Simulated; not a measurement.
# Amorphous P2O5: valence band and core levels

Aim: make a small model of amorphous P2O5 and see how disorder spreads its core levels and valence spectrum.

Main program and level: unnamed code; DFT, PBEsol, plane-wave PAW, scalar-relativistic; PAW set soft_1.

### Step 1. Set-up

The cell holds 42 atoms: 12 P and 30 O. Cell: a = 8.504 Å, b = 8.504 Å, c = 8.504 Å, α = 90.0°, β = 90.0°, γ = 90.0°. How the cell was made: glass; density 2.3 g/cm³; hottest run set to 2200 K; random start, relaxed, three short dynamics runs, relaxed.

### Step 2. Relaxation

Random starting positions are first pushed apart, with loose settings.

input.yaml reads:

```yaml
crystal:
  lattice:
    - [8.503513305, 0.0, 0.0]
    - [0.0, 8.503513305, 0.0]
    - [0.0, 0.0, 8.503513305]
  atoms:
    - { symbol: P, position: [0.5381643515, 0.3432708698, 0.3690672398] }
    - { symbol: P, position: [0.3744967656, 0.9874449902, 0.6327562726] }
    - { symbol: P, position: [0.6743239305, 0.3299634554, 0.6799176612] }
    - { symbol: P, position: [0.1229723749, 0.051729232, 0.8501913468] }
    - { symbol: P, position: [0.7852109593, 0.048083487, 0.2074392662] }
    - { symbol: P, position: [0.1222823988, 0.1863363187, 0.4972679127] }
    - { symbol: P, position: [0.7594665768, 0.5398572043, 0.1068800786] }
    - { symbol: P, position: [0.8869644908, 0.4541357016, 0.5392471125] }
    - { symbol: P, position: [0.9704891521, 0.2759831364, 0.8947901879] }
    - { symbol: P, position: [0.3618555214, 0.3120410174, 0.8812891944] }
    - { symbol: P, position: [0.692619621, 0.799769674, 0.9736249402] }
    - { symbol: P, position: [0.6312633535, 0.6540000793, 0.5922215684] }
    - { symbol: O, position: [0.2108286452, 0.449659109, 0.9875383909] }
    - { symbol: O, position: [0.9092304262, 0.7674444127, 0.5336816651] }
    - { symbol: O, position: [0.8688657706, 0.6308824662, 0.3975692661] }
    - { symbol: O, position: [0.5263196631, 0.19858352, 0.5728201413] }
    - { symbol: O, position: [0.3136245277, 0.7813993248, 0.8275204226] }
    - { symbol: O, position: [0.993796309, 0.8349731186, 0.059263361] }
    - { symbol: O, position: [0.4916721618, 0.4759116102, 0.5308136136] }
    - { symbol: O, position: [0.2629831049, 0.9573361407, 0.2082181025] }
    - { symbol: O, position: [0.0847437252, 0.7322297513, 0.8164061459] }
    - { symbol: O, position: [0.1997285362, 0.9537573482, 0.3997326718] }
    - { symbol: O, position: [0.1858680967, 0.300574467, 0.1128111036] }
    - { symbol: O, position: [0.1180704, 0.5764275422, 0.1735773013] }
    - { symbol: O, position: [0.9959721602, 0.5497892801, 0.8717219346] }
    - { symbol: O, position: [0.7075035419, 0.4485620671, 0.2596123833] }
    - { symbol: O, position: [0.8721044824, 0.8852744206, 0.7840334477] }
    - { symbol: O, position: [0.9472550512, 0.3537920127, 0.6903758925] }
    - { symbol: O, position: [0.5584815295, 0.7641263582, 0.2278907228] }
    - { symbol: O, position: [0.0119718435, 0.3846971665, 0.2381909236] }
    - { symbol: O, position: [0.7722750396, 0.3447910684, 0.923225913] }
    - { symbol: O, position: [0.6971293876, 0.5375460266, 0.896593835] }
    - { symbol: O, position: [0.5224987582, 0.620571431, 0.8968786779] }
    - { symbol: O, position: [0.9388792828, 0.0614003061, 0.5267372809] }
    - { symbol: O, position: [0.1992011714, 0.3973853029, 0.3008830242] }
    - { symbol: O, position: [0.3747756895, 0.0674622452, 0.3258795382] }
    - { symbol: O, position: [0.2561274072, 0.6568970399, 0.0934878328] }
    - { symbol: O, position: [0.7476926948, 0.2133255054, 0.2858076449] }
    - { symbol: O, position: [0.0875683671, 0.1637575019, 0.1653783401] }
    - { symbol: O, position: [0.1834717959, 0.7263611843, 0.4804130699] }
    - { symbol: O, position: [0.7291948068, 0.0508872216, 0.0426746985] }
    - { symbol: O, position: [0.4068181151, 0.1719382064, 0.1149877032] }
kpoints:
  mp_grid: { grid: [1, 1, 1] }
scf:
  occupations: { method: fermi_dirac, width: 0.1 }
  n_extra_bands: 27
hamiltonian:
  xc: pbesol
  pseudopotentials: { kind: paw, paw: { folder: soft_1 }, xc_functional: pbe }
output:
  forces: true
basis:
  ecutwfc: 320
relax:
  f_tol: 0.2
  max_steps: 25
```

Run with:

```console
$ dft run input.yaml --threads 8 --pin off --max-ram 23552MiB --backend cpu --events-out ev --progress --plain --runs-dir out
```

Numbers of over 12 decimals in the logs are rounded to 6 here.

Log:

```text
Warning: basis.ecutwfc = 320 eV is below the records' recommended 420 eV, and the density's cutoff is lower with it unless basis.ecutrho_ratio is high enough to keep the records' density cutoff: compare with a run at a higher cutoff
scf.n_extra_bands = 27 over 120 filled bands (N_el = 240.0): the run solves 147 bands
Engine: dft, aarch64-unknown-linux-gnu
Pseudopotentials: kind: paw
Pseudopotential: P, paw, valence charge 5, recommended cutoff 420 eV (normal), soft_1/P.paw
Pseudopotential: O, paw, valence charge 6, recommended cutoff 420 eV (normal), soft_1/O.paw
Functional definition: PBEsol
  exchange = pbesol_x
  correlation = pbesol_c
Crystal: 42 atoms, lattice volume = 614.887 Å³
Basis set: ecut = 320 eV, 8025 PW (Γ), exchange–correlation on 100×100×100 points (8 copies of the dense FFT grid, shifted against one another)
Bands: 147, of which v1, the nominal top of the filled ones, is band 120 counted from 1 (119 counted from 0)
Symmetry: 1 space group operations
Space group: P1 (ITA 1), of the structure as read, at distance tolerance 8.5e-5 Å
k-points: 1
Non-local potential: P, projectors of the file, l = 0: 2, l = 1: 2, l = 2: 1
Non-local potential: O, projectors of the file, l = 0: 2, l = 1: 2, l = 2: 1
PAW form: soft (Blöchl's): semilocal exchange-correlation on the pseudo side does not see the compensation charge
PAW frozen core: P, regenerated for the run's functional, and the local potential with it (the file was generated under x = pbe(κ = 0.804, μ = 0.219515), c = pbe(β = 0.066725))
PAW frozen core: O, regenerated for the run's functional, and the local potential with it (the file was generated under x = pbe(κ = 0.804, μ = 0.219515), c = pbe(β = 0.066725))
PAW one-centre angular grid: P, 110 points (default); XC on 64 Gauss nodes
PAW one-centre angular grid: O, 110 points (default); XC on 64 Gauss nodes
Initial density: superposition of atomic densities (chi_scale 0.1, normalization cell), built separately for each of the 3 bonded fragments (scf.initial_density.interfragment_charge_transfer: auto; true builds it for the cell as a whole; a typed value also counts as a typed key of the start: scf.initial_density.chi_scale says what that changes, if anything)
Initial wavefunctions: pseudopotential atomic-orbital guess
Functional: x = pbesol(κ = 0.804, μ = 0.123457), c = pbesol(β = 0.046)
SCF iter   1: F=—  HF=-25635.703389 eV  |F-HF|=—  |Δ(HF+E_count)|=         —  Δρ=1.96e-1  dr2=6.62e2  ethr=3.10e-3  ⟨swp⟩=8.0  Hψ=723  notcnv=0
preconditioner: auto → LDOS  [metal: Δε(μ)=0.075 eV  Ē_g=9.339 eV  σ=0.100 eV  W_gap=0.18  n_scr=122 (ndim 8)  ℏωp=23.2 eV  f_vac=0.068  D(μ)=19.75/eV (n_scr^D=146)  β→1.0]
SCF iter   2: F=—  HF=-25658.880798 eV  |F-HF|=—  |Δ(HF+E_count)|=    2.32e1  Δρ=2.81e-1  dr2=8.47e2  ethr=3.10e-3  ⟨swp⟩=6.0  Hψ=470  notcnv=0
[...]
relax step   5: F+E_penalty+E_count = -25627.83219187 eV  Δ(F+E_penalty+E_count) = -8.946e0 eV  max|allowed force component| = 3.805e0 eV/Å  Δτ_max = 0.1932 Å  (12 SCF iters, dr2 threshold 1.00e-4 eV, accepted)
relax step  10: F+E_penalty+E_count = -25644.49185721 eV  Δ(F+E_penalty+E_count) = -2.248e0 eV  max|allowed force component| = 2.937e0 eV/Å  Δτ_max = 0.1946 Å  (11 SCF iters, dr2 threshold 1.00e-4 eV, accepted)
relax step  15: F+E_penalty+E_count = -25652.64869389 eV  Δ(F+E_penalty+E_count) = -1.322e0 eV  max|allowed force component| = 1.499e0 eV/Å  Δτ_max = 0.1921 Å  (11 SCF iters, dr2 threshold 1.00e-4 eV, accepted)
relax step  20: F+E_penalty+E_count = -25656.97978798 eV  Δ(F+E_penalty+E_count) = -6.416e-1 eV  max|allowed force component| = 1.267e0 eV/Å  Δτ_max = 0.1937 Å  (12 SCF iters, dr2 threshold 9.74e-5 eV, accepted)
relax step  25: F+E_penalty+E_count = -25658.63453173 eV  Δ(F+E_penalty+E_count) = -3.067e-1 eV  max|allowed force component| = 6.299e-1 eV/Å  Δτ_max = 0.1955 Å  (19 SCF iters, accepted)
Step failed. What follows is not a result of the run: it is the report of the last solve that finished, which converged after 19 SCF iterations.
Free energy (F): -25658.634532 eV
Harris-Foulkes:  -25658.634532 eV  (|F-HF|=2.35e-8)
Internal energy: -25658.331429 eV  (E = F + TS)
E sigma→0 (E₀):  -25658.482981 eV
Entropy (-TS):   -0.303102 eV (-7.217 meV/atom)
Fermi energy:    3.093453 eV
--- Per-component energies (eV) ---
  E_band       = -1435.605155
  E_kinetic    = 5916.368195
  E_local      = -16834.279820  (includes V_loc(G=0)·N_el)
  E_nonlocal   = 1912.214985
  E_hartree    = 6176.877297
  E_xc         = -2976.029598
  E_vxc        = -3437.257123  (∫ρ·V_xc dr)
  E_paw        = -11189.046000  (= ΣΔE_a)
  E_vpaw       = -1346.467610  (= ΣTr[D̂ρ^β])
  E_aug_tail   = 0.061525  (compensation charges beyond the density's cutoff)
  E_ewald      = -8666.109804
  E_core_change = 1.611791  (= ΣΔE_core)
  E_smearing   = -0.303102  (= −TS)
  E_closure    = -0.000000  (closes the sum)
  Σ components = -25658.634532   (vs F -25658.634532, Δ=0.00e0)
--- Forces (eV/Å), atoms counted from 1 ---
  atom   1  P      0.01433990     0.01255018     0.05166523
  atom   2  P     -0.01233966    -0.02084248     0.02153051
  atom   3  P     -0.00747162    -0.02863746    -0.04547091
  atom   4  P     -0.04931930    -0.06737822     0.06737196
  atom   5  P      0.05874206     0.09977835    -0.00808560
  atom   6  P     -0.10053648    -0.06986163    -0.08250409
  atom   7  P      0.09483550    -0.52736075    -0.62992040
  atom   8  P      0.39894503     0.06390140    -0.10107716
[...]
atom  39  O      0.01697588     0.09738213    -0.11781308
  atom  40  O      0.05240621     0.09349500    -0.06665415
  atom  41  O     -0.10034317     0.10314289     0.03723990
  atom  42  O     -0.03652165     0.08930613     0.02953288
  max |Σ_I F_I| component: 3.93e-4 eV/Å
End of that report.
Error: geometry relaxation did not converge after 25 steps: max|allowed force component| = 6.30e-1 eV/Å (threshold 2.0e-1). Raise `relax.max_steps` over both its present limit and 25, loosen `relax.f_tol`, or start from a geometry closer to equilibrium. Where this run's directory can be resumed (`checkpoint.write`), a resume goes on for up to `relax.max_steps` more
```

Run time: 36 s. Hardware: 8 threads of Arm Neoverse V1, shared host; peak memory 0.49 GiB.

The run stopped without converging, so none of its numbers is a property of the system.

The program's message: “Error: geometry relaxation did not converge after 25 steps: max|allowed force component| = 6.30e-1 eV/Å (threshold 2.0e-1). Raise `relax.max_steps` over both its present limit and 25, loosen `relax.f_ …”

[end of part 1 of 7]

[Logs are printed without paths, hosts, clocks, repeated set-up lines and the standing remarks that a program may print on its own settings, such as how far it seeks lower states.]

[Hosts, paths, dates, database ids (printed as entryN), source tags and the programs' standing remarks are cut or masked in the printed files.]

[Maps of the electrostatic potential energy from the program leave out the sawtooth potential of an applied field or a dipole correction, so their vacuum need not be flat; work functions include it.]
